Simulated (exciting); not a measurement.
# Core excitons at the As K edge of NaAsF6, part 2 of 3

Wanted: the near-edge spectrum and the bound core excitons at the As K edge of NaAsF6.

exciting sodium; X-ray absorption, core-level Bethe-Salpeter equation, exchange and statically screened direct term, Tamm-Dancoff, all-electron LAPW+lo LDA.

So far. Step 3 (A richer basis for the empty states): Against the first ground state the total energy moves by -17 meV an atom and the gap by 0.01 eV.

**4. Screening, kernels and BSE for As atom 1**

The absorber has 6 F at 1.74 Å (octahedral, site symmetry -3).

Contents of input.xml:

```
<input>
  <title>NaAsF6</title>
  <structure speciespath="." autormt="false" epslat="1.0e-5">
    <crystal>
      <basevect>4.8156212568 2.7803002290 8.8954975174</basevect>
      <basevect>-4.8156212568 2.7803002290 8.8954975174</basevect>
      <basevect>0.0000000000 -5.5606004579 8.8954975174</basevect>
    </crystal>
    <species speciesfile="As.xml" rmt="1.853">
      <atom coord="0.0000000000 0.0000000000 0.0000000000"/>
    </species>
    <species speciesfile="Na.xml" rmt="1.948">
      <atom coord="0.5000000000 0.5000000000 0.5000000000"/>
    </species>
    <species speciesfile="F.xml" rmt="1.343">
      <atom coord="0.3481305100 0.7900122800 0.0760717400"/>
      <atom coord="0.0760717400 0.3481305100 0.7900122800"/>
      <atom coord="0.7900122800 0.0760717400 0.3481305100"/>
      <atom coord="0.6518694900 0.2099877200 0.9239282600"/>
      <atom coord="0.9239282600 0.6518694900 0.2099877200"/>
      <atom coord="0.2099877200 0.9239282600 0.6518694900"/>
    </species>
  </structure>
  <groundstate do="skip" xctype="LDA_PW" ngridk="3 3 3" rgkmax="6.5" gmaxvr="14" nempty="8" swidth="0.001" maxscl="100" epsengy="1e-5"/>
  <xs xstype="BSE" ngridk="3 3 3" ngridq="3 3 3" vkloff="0.097 0.273 0.493" rgkmax="6.5" nempty="40" gqmax="3" lmaxapwwf="5" lmaxemat="2" broad="0.03932" tevout="true">
    <energywindow intv="429.332 430.949" points="439"/>
    <screening screentype="full" nempty="67"/>
    <BSE xas="true" xasspecies="1" xasatom="1" xasedge="K" bsetype="singlet" nstlxas="1 36"/>
    <qpointset>
      <qpoint>0 0 0</qpoint>
    </qpointset>
    <plan>
      <doonly task="xsgeneigvec"/>
      <doonly task="writepmatxs"/>
      <doonly task="scrgeneigvec"/>
      <doonly task="scrwritepmat"/>
      <doonly task="screen"/>
      <doonly task="scrcoulint"/>
      <doonly task="exccoulint"/>
    </plan>
  </xs>
</input>
```

Contents of input.xml for the last start (plan only):

```
  <plan>
    <doonly task="bse"/>
  </plan>
```

The run is started by

```console
> OMP_NUM_THREADS=1 mpirun -n 4 exciting
> OMP_NUM_THREADS=4 exciting
```

Numbers of over 12 decimals in the logs are rounded to 6 here.

What it wrote:

```text
| EXCITING SODIUM started for task xsgeneigvec ( 301)                          =
One-shot GS runs for BSE calculations
One-shot GS runs for k+qmt/2 grids
Info(xsgeneigvec): Generating eigenvectors for Q-point      1
Info(xsgeneigvec): Generation of eigenvectors finished
| EXCITING SODIUM started for task writepmatxs ( 320)                          =
Info(writepmatxs): Momentum matrix elements finished
| EXCITING SODIUM started for task scrgeneigvec ( 401)                         =
One-shot GS runs for BSE calculations
One-shot GS runs for k+qmt/2 grids
Info(xsgeneigvec): Generating eigenvectors for Q-point      1
Using screening GS parameters.
Info(xsgeneigvec): Generation of eigenvectors finished
| EXCITING SODIUM started for task scrwritepmat ( 420)                         =
Info(writepmatxs): Momentum matrix elements finished
Info(scrwritepmat): Momentum matrix elements for screening finished
| EXCITING SODIUM started for task screen ( 430)                               =
Info(screenlauncher): Calculating screening for unshifted q-grid.
Info(screenlauncher): Number of q points:       6
Info(screenlauncher): lowest (partially)  unoccupied state:     34
Info(screenlauncher): highest (partially) occupied state  :     33
Info(screenlauncher): number of occupied states considered:   33
Info(screenlauncher): number of unoccupied states considered:   68
Info(screenlauncher): Starting loop over q-points
Info(screenlauncher): Screening for unshifted q-grid finished
Info(screenlauncher): Screening finished
| EXCITING SODIUM started for task scrcoulint ( 440)                           =
Info(scrcoulintlauncher): Setting up screened Coulomb interaction matrix W.
Info(scrcoulintlauncher): Using momentum transfer vectors from list :   1 to  1
Info(scrcoulintlauncher): Calculating screened Coulomb interaction matrix W
Info(scrcoulintlauncher): Momentum transfer list index: iqmt=  1
Info(scrcoulintlauncher): Momentum transfer: vqmtl=   0.000   0.000   0.000
Info(scrcoulintlauncher): Calculating RR block of W
Info(scrcoulint): Inspecting occupations...
Info(setranges_modxs): Number of non-reduced k-points:       27
Info(setranges_modxs): Number of states considered:       74
Info(setranges_modxs): Number of (partially) occupied states:       18
Info(setranges_modxs): Highest (partially) occupied states:       33
Info(setranges_modxs): Number of (partially) unoccupied states:       41
Info(setranges_modxs): Lowest (partially) unoccupied states:       34
Info(scrcoulint): Selecting transitions...
Info(select_transitions): Inspecting transitions in the  band interval:
  lowest occupied state:   1
  highest occupied state:   2
  lowest unoccupied state:  34
  highest unoccupied state:  69
  Opening gap with a scissor of:      0.000/H      0.000/eV
Info(select_transitions): Number of participating transitions:    1944
Info(scrcoulint): Size of file SCCLI will be about     0.029200 GB
Info(scrcoulint): Using q-grid
Info(scrcoulint): Number of reduced q-points:      6
Info(scrcoulint): Number of non-reduced q-points:     27
Info(scrcoulint): Calculating W(G1,G2,qr) fourier coefficients
Info(scrcoulint): Calculating W matrix elements
Info(scrcoulintlauncher): Screened coulomb interaction finished for iqmt=   1
| EXCITING SODIUM started for task exccoulint ( 441)                           =
Info(exccoulintlauncher): Setting up exchange interaction matrix V.
Info(exccoulintlauncher): Using momentum transfer vectors from list :   1 to  1
Info(exccoulintlauncher):Calculating exchange interaction matrix V
Info(exccoulintlauncher): Momentum transfer list index: iqmt=  1
Info(exccoulintlauncher): Momentum transfer: vqmtl=   0.000   0.000   0.000
Info(exccoulintlauncher): Calculating RR block of V
Info(exccoulint): Inspecting occupations...
Info(setranges_modxs): Number of non-reduced k-points:       27
Info(setranges_modxs): Number of states considered:       74
Info(setranges_modxs): Number of (partially) occupied states:       18
Info(setranges_modxs): Highest (partially) occupied states:       33
Info(setranges_modxs): Number of (partially) unoccupied states:       41
Info(setranges_modxs): Lowest (partially) unoccupied states:       34
Info(exccoulint): Selecting transitions...
Info(select_transitions): Inspecting transitions in the  band interval:
  lowest occupied state:   1
  highest occupied state:   2
  lowest unoccupied state:  34
  highest unoccupied state:  69
  Opening gap with a scissor of:      0.000/H      0.000/eV
Info(select_transitions): Number of participating transitions:    1944
Info(exccoulint): Size of file EXCLI will be about     0.029200 GB
Info(exccoulint): Generating plane wave matrix elements for momentum transfer iqmt=   1
  Timing (in seconds)	   :     762.773
Info(exccoulint): Generating V matrix elements
Info(exccoulint): Zeroing Coulomb potential at G+qmt index:  1
Info(exccoulintlauncher): Exchange interaction finished for iqmt=   1
| EXCITING SODIUM started for task bse ( 445)                                  =
Info(bselauncher): Init time:    1.081718
Info(bselauncher): Setting up and diagonalizing BSE Hamiltonian.
Info(bselauncher): Using momentum transfer vectors from list :   1 to  1
Info(bselauncher): Distributing qmt-points over   1 processes.
Info(bselauncher): BSE type: singlet
Info(bselauncher): Momentum transfer list index: iqmt=  1
Info(bselauncher): Momentum transfer: vqmtl=   0.000   0.000   0.000
Info(bse): Inspecting occupations...
Info(setranges_modxs): Number of non-reduced k-points:       27
Info(setranges_modxs): Number of states considered:       74
Info(setranges_modxs): Number of (partially) occupied states:       18
Info(setranges_modxs): Highest (partially) occupied states:       33
Info(setranges_modxs): Number of (partially) unoccupied states:       41
Info(setranges_modxs): Lowest (partially) unoccupied states:       34
Info(select_transitions): Inspecting transitions in the  band interval:
  lowest occupied state:   1
  highest occupied state:   2
  lowest unoccupied state:  34
  highest unoccupied state:  69
  Opening gap with a scissor of:      0.000/H      0.000/eV
Info(select_transitions): Number of participating transitions:    1944
Info(bse): Selecting transitions...
Info(bse):bsegap (eV): 11694.899180
Info(bse): Assembling BSE matrix
  RR/RA blocks of global BSE-Hamiltonian:
  Size of the Hamiltonian:    1944
  Number of k-points:      27
  Distributing matrix to   1 processes
  Local matrix shape   1944 x  1944
Info(bse): max local RAM needed for BSE matrices ~     0.056314 GB
Info(setup_bse_block): Setting up RR part of hamiltonian
Info(setup_bse_block): Singlet spin state
Info(bse): Diagonalizing RR Hamiltonian (TDA)
Info(bse): Invoking Lapack routine ZHEEVR
      1944 eigen solutions found in the interval:
         i1=       1 i2=    1944
Info(bse): Writing excition energies and oscillator strengths to text file.
Info(makespectrum_dist): Making spectrum using formula for coupling with time reversed AR basis.
Info(makespectrum_dist): Using formalism for vanishing momentum transfer.
Info(writederived): Writing quantities derived from the macroscopic dielectric function.
Info(bselauncher): Spectrum finished for iqmt=  1
Info(bselauncher): All done for BSE type singlet
```

Wall time 38 min (4 MPI ranks of Intel Xeon at 2.70GHz, shared host).

Wall time by task: xsgeneigvec 44 s, writepmatxs 18 s, scrgeneigvec 45 s, scrwritepmat 18 s, screen 11 min, scrcoulint 12 min, exccoulint 13 min, bse 9 s.

The As K spectrum of As atom 1 (energy from the Kohn–Sham onset, core level to the lowest empty state found on the meshes used, 11694.73 eV; the ground-state mesh sets it, and the shifted mesh has its lowest transition 0.17 eV above it; Im ε scaled to the maximum of the singlet run; cut below the end of the band set):

```tsv
E (eV)	isotropic	ε ⊥ c	ε ∥ c
-7.0	0.02	0.02	0.02
-6.5	0.03	0.03	0.03
-6.0	0.03	0.03	0.03
-5.5	0.04	0.04	0.04
-5.0	0.05	0.05	0.05
-4.5	0.06	0.06	0.06
-4.0	0.07	0.07	0.07
-3.5	0.09	0.09	0.09
-3.0	0.12	0.12	0.12
-2.5	0.17	0.17	0.17
-2.0	0.24	0.24	0.24
-1.5	0.37	0.37	0.36
-1.0	0.58	0.59	0.57
-0.5	0.87	0.87	0.86
0.0	0.99	0.99	1.00
0.5	0.78	0.78	0.80
1.0	0.51	0.51	0.52
1.5	0.34	0.33	0.34
2.0	0.24	0.23	0.25
2.5	0.19	0.18	0.20
3.0	0.17	0.16	0.18
3.5	0.15	0.14	0.16
4.0	0.13	0.13	0.13
4.5	0.11	0.11	0.11
5.0	0.10	0.10	0.10
5.5	0.09	0.09	0.09
6.0	0.08	0.08	0.08
6.5	0.07	0.07	0.07
7.0	0.06	0.06	0.06
7.5	0.06	0.06	0.06
8.0	0.05	0.05	0.05
8.5	0.05	0.05	0.05
9.0	0.05	0.05	0.05
9.5	0.05	0.05	0.05
10.0	0.05	0.05	0.06
10.5	0.05	0.05	0.06
11.0	0.05	0.05	0.05
11.5	0.05	0.06	0.05
12.0	0.05	0.06	0.05
12.5	0.06	0.06	0.05
13.0	0.06	0.07	0.05
13.5	0.06	0.07	0.05
14.0	0.06	0.07	0.05
14.5	0.06	0.06	0.06
15.0	0.05	0.05	0.06
15.5	0.05	0.05	0.07
16.0	0.05	0.04	0.07
16.5	0.05	0.04	0.07
17.0	0.05	0.04	0.07
17.5	0.05	0.04	0.07
18.0	0.05	0.04	0.07
18.5	0.05	0.04	0.06
19.0	0.05	0.05	0.06
19.5	0.05	0.05	0.06
20.0	0.05	0.05	0.05
20.5	0.04	0.04	0.05
21.0	0.04	0.04	0.04
```

Maxima (height): -0.1 eV (1.00).

The Hamiltonian has 1944 rows. The lowest groups of eigenvalues and the brightest ones, on the scale above (the program counts from the shifted mesh's onset, 0.17 eV higher). Core spinors bring spin-forbidden partners, so dark means forbidden by spin or by symmetry, and the shifted mesh splits states that symmetry would keep together:

```tsv
energy (eV)	states within 10 meV	relative strength
-5.965	2	dark
-1.004	2	0.0028
-0.822	2	0.012
-0.757	2	0.016
-0.734	2	0.014
-0.573	2	0.0047
-0.151	2	0.034
-0.081	4	1.00
-0.068	6	0.91
-0.053	2	0.061
-0.035	6	0.89
3.128	2	0.053
3.329	4	0.075
```

**5. Independent particles**

input.xml: that of step 4 with these lines changed.

```diff
@@ -27,3 +27,3 @@
     <screening screentype="full" nempty="67"/>
-    <BSE xas="true" xasspecies="1" xasatom="1" xasedge="K" bsetype="singlet" nstlxas="1 36"/>
+    <BSE xas="true" xasspecies="1" xasatom="1" xasedge="K" bsetype="IP" nstlxas="1 36"/>
     <qpointset>
@@ -32,9 +32,3 @@
     <plan>
-      <doonly task="xsgeneigvec"/>
-      <doonly task="writepmatxs"/>
-      <doonly task="scrgeneigvec"/>
-      <doonly task="scrwritepmat"/>
-      <doonly task="screen"/>
-      <doonly task="scrcoulint"/>
-      <doonly task="exccoulint"/>
+      <doonly task="bse"/>
     </plan>
```

The run is started by

```console
> OMP_NUM_THREADS=4 exciting
```

What it wrote:

```text
| EXCITING SODIUM started for task bse ( 445)                                  =
Info(bselauncher): Init time:    1.289944
Info(bselauncher): Setting up and diagonalizing BSE Hamiltonian.
Info(bselauncher): Using momentum transfer vectors from list :   1 to  1
Info(bselauncher): Distributing qmt-points over   1 processes.
Info(bselauncher): BSE type: IP
Info(bselauncher): Momentum transfer list index: iqmt=  1
Info(bselauncher): Momentum transfer: vqmtl=   0.000   0.000   0.000
Info(bse): Inspecting occupations...
Info(setranges_modxs): Number of non-reduced k-points:       27
[...]
highest unoccupied state:  69
  Opening gap with a scissor of:      0.000/H      0.000/eV
Info(select_transitions): Number of participating transitions:    1944
Info(bse): Selecting transitions...
Info(bse):bsegap (eV): 11694.899180
Info(bse): IP requested, nothing much to do
Info(bse): Writing excition energies and oscillator strengths to text file.
Info(makespectrum_dist): Making spectrum using formula for coupling with time reversed AR basis.
Info(makespectrum_dist): Using formalism for vanishing momentum transfer.
Info(writederived): Writing quantities derived from the macroscopic dielectric function.
Info(bselauncher): Spectrum finished for iqmt=  1
Info(bselauncher): All done for BSE type IP
```

The job ended after 3 s (4 threads).

Maxima (height): 6.6 eV (0.61) and 16.1 eV (0.10). Against the singlet run the r.m.s. difference is 115 %. Moving the earlier curve by +6.9 eV leaves 32 %. The highest maximum lies at 6.6 eV (0.61), against -0.1 eV (1.00).

**6. Exchange alone**

input.xml: that of step 5 with these lines changed.

```diff
@@ -27,3 +27,3 @@
     <screening screentype="full" nempty="67"/>
-    <BSE xas="true" xasspecies="1" xasatom="1" xasedge="K" bsetype="IP" nstlxas="1 36"/>
+    <BSE xas="true" xasspecies="1" xasatom="1" xasedge="K" bsetype="RPA" nstlxas="1 36"/>
     <qpointset>
```

The run is started by

```console
> OMP_NUM_THREADS=4 exciting
```

What it wrote:

```text
| EXCITING SODIUM started for task bse ( 445)                                  =
Info(bselauncher): Init time:    1.362289
Info(bselauncher): Setting up and diagonalizing BSE Hamiltonian.
Info(bselauncher): Using momentum transfer vectors from list :   1 to  1
Info(bselauncher): Distributing qmt-points over   1 processes.
Info(bselauncher): BSE type: RPA
Info(bselauncher): Momentum transfer list index: iqmt=  1
Info(bselauncher): Momentum transfer: vqmtl=   0.000   0.000   0.000
Info(bse): Inspecting occupations...
Info(setranges_modxs): Number of non-reduced k-points:       27
[...]
Info(setup_bse_block): Setting up RR part of hamiltonian
Info(setup_bse_block): Using RPA approximation
Info(bse): Diagonalizing RR Hamiltonian (TDA)
Info(bse): Invoking Lapack routine ZHEEVR
      1944 eigen solutions found in the interval:
         i1=       1 i2=    1944
Info(bse): Writing excition energies and oscillator strengths to text file.
Info(makespectrum_dist): Making spectrum using formula for coupling with time reversed AR basis.
Info(makespectrum_dist): Using formalism for vanishing momentum transfer.
Info(writederived): Writing quantities derived from the macroscopic dielectric function.
Info(bselauncher): Spectrum finished for iqmt=  1
Info(bselauncher): All done for BSE type RPA
```

It took 10 s on 4 threads.

Maxima (height): 6.6 eV (0.60) and 16.1 eV (0.10). The spectrum is that of the independent-particle run within 1 %.

**7. Direct term alone**

input.xml: that of step 6 with these lines changed.

```diff
@@ -27,3 +27,3 @@
     <screening screentype="full" nempty="67"/>
-    <BSE xas="true" xasspecies="1" xasatom="1" xasedge="K" bsetype="RPA" nstlxas="1 36"/>
+    <BSE xas="true" xasspecies="1" xasatom="1" xasedge="K" bsetype="triplet" nstlxas="1 36"/>
     <qpointset>
```

The run is started by

```console
> OMP_NUM_THREADS=4 exciting
```

What it wrote:

```text
| EXCITING SODIUM started for task bse ( 445)                                  =
Info(bselauncher): Init time:    1.041925
Info(bselauncher): Setting up and diagonalizing BSE Hamiltonian.
Info(bselauncher): Using momentum transfer vectors from list :   1 to  1
Info(bselauncher): Distributing qmt-points over   1 processes.
Info(bselauncher): BSE type: triplet
Info(bselauncher): Momentum transfer list index: iqmt=  1
Info(bselauncher): Momentum transfer: vqmtl=   0.000   0.000   0.000
Info(bse): Inspecting occupations...
[...]
Info(setup_bse_block): Setting up RR part of hamiltonian
Info(setup_bse_block): Triplet spin state
Info(bse): Diagonalizing RR Hamiltonian (TDA)
Info(bse): Invoking Lapack routine ZHEEVR
      1944 eigen solutions found in the interval:
         i1=       1 i2=    1944
Info(bse): Writing excition energies and oscillator strengths to text file.
Info(makespectrum_dist): Making spectrum using formula for coupling with time reversed AR basis.
Info(makespectrum_dist): Using formalism for vanishing momentum transfer.
Info(writederived): Writing quantities derived from the macroscopic dielectric function.
Info(bselauncher): Spectrum finished for iqmt=  1
Info(bselauncher): All done for BSE type triplet
```

Run time: 9 s. Hardware: 4 threads.

Maxima (height): -0.1 eV (1.00). The spectrum is that of the singlet run within 1 %.

**8. Broadening**

Changed against the first singlet run: half width (eV) from 1.07 to 0.27.

input.xml: that of step 7 with these lines changed.

```diff
@@ -24,6 +24,6 @@
   <groundstate do="skip" xctype="LDA_PW" ngridk="3 3 3" rgkmax="6.5" gmaxvr="14" nempty="8" swidth="0.001" maxscl="100" epsengy="1e-5"/>
-  <xs xstype="BSE" ngridk="3 3 3" ngridq="3 3 3" vkloff="0.097 0.273 0.493" rgkmax="6.5" nempty="40" gqmax="3" lmaxapwwf="5" lmaxemat="2" broad="0.03932" tevout="true">
-    <energywindow intv="429.332 430.949" points="439"/>
+  <xs xstype="BSE" ngridk="3 3 3" ngridq="3 3 3" vkloff="0.097 0.273 0.493" rgkmax="6.5" nempty="40" gqmax="3" lmaxapwwf="5" lmaxemat="2" broad="0.00992" tevout="true">
+    <energywindow intv="429.332 430.949" points="488"/>
     <screening screentype="full" nempty="67"/>
-    <BSE xas="true" xasspecies="1" xasatom="1" xasedge="K" bsetype="triplet" nstlxas="1 36"/>
+    <BSE xas="true" xasspecies="1" xasatom="1" xasedge="K" bsetype="singlet" nstlxas="1 36"/>
     <qpointset>
```

The run is started by

```console
> OMP_NUM_THREADS=4 exciting
```

What it wrote:

```text
| EXCITING SODIUM started for task bse ( 445)                                  =
Info(bselauncher): Init time:    1.122724
Info(bselauncher): Setting up and diagonalizing BSE Hamiltonian.
Info(bselauncher): Using momentum transfer vectors from list :   1 to  1
Info(bselauncher): Distributing qmt-points over   1 processes.
Info(bselauncher): BSE type: singlet
Info(bselauncher): Momentum transfer list index: iqmt=  1
Info(bselauncher): Momentum transfer: vqmtl=   0.000   0.000   0.000
Info(bse): Inspecting occupations...
[...]
Info(setup_bse_block): Setting up RR part of hamiltonian
Info(setup_bse_block): Singlet spin state
Info(bse): Diagonalizing RR Hamiltonian (TDA)
Info(bse): Invoking Lapack routine ZHEEVR
      1944 eigen solutions found in the interval:
         i1=       1 i2=    1944
Info(bse): Writing excition energies and oscillator strengths to text file.
Info(makespectrum_dist): Making spectrum using formula for coupling with time reversed AR basis.
Info(makespectrum_dist): Using formalism for vanishing momentum transfer.
Info(writederived): Writing quantities derived from the macroscopic dielectric function.
Info(bselauncher): Spectrum finished for iqmt=  1
Info(bselauncher): All done for BSE type singlet
```

Run time: 7.5 s. Hardware: 4 threads.

Against the singlet run the r.m.s. difference is 124 %. The highest maximum lies at 0.0 eV (3.74), against -0.1 eV (1.00). Only the width of each line changes; the area stays. A table step wider than the lines misses their tops.

```tsv
E (eV)	first run	this run
-7.0	0.02	0.01
-6.0	0.03	0.01
-5.0	0.05	0.01
-4.0	0.07	0.02
-3.0	0.12	0.03
-2.0	0.24	0.08
-1.0	0.58	0.35
0.0	0.99	3.60
1.0	0.51	0.24
2.0	0.24	0.08
3.0	0.17	0.14
4.0	0.13	0.08
5.0	0.10	0.07
6.0	0.08	0.07
7.0	0.06	0.04
8.0	0.05	0.04
9.0	0.05	0.03
10.0	0.05	0.05
11.0	0.05	0.04
12.0	0.05	0.05
13.0	0.06	0.06
14.0	0.06	0.07
15.0	0.05	0.05
16.0	0.05	0.05
17.0	0.05	0.05
18.0	0.05	0.05
19.0	0.05	0.05
20.0	0.05	0.06
21.0	0.04	0.04
```

[end of part 2 of 3]

[Banner, clock and machine lines of the logs are left out without a mark of their own.]

[Logs are printed without paths, hosts, clocks, repeated set-up lines and the standing remarks that a program may print on its own settings, such as how far it seeks lower states.]

[Hosts, paths, dates, database ids (printed as entryN), source tags and the programs' standing remarks are cut or masked in the printed files.]
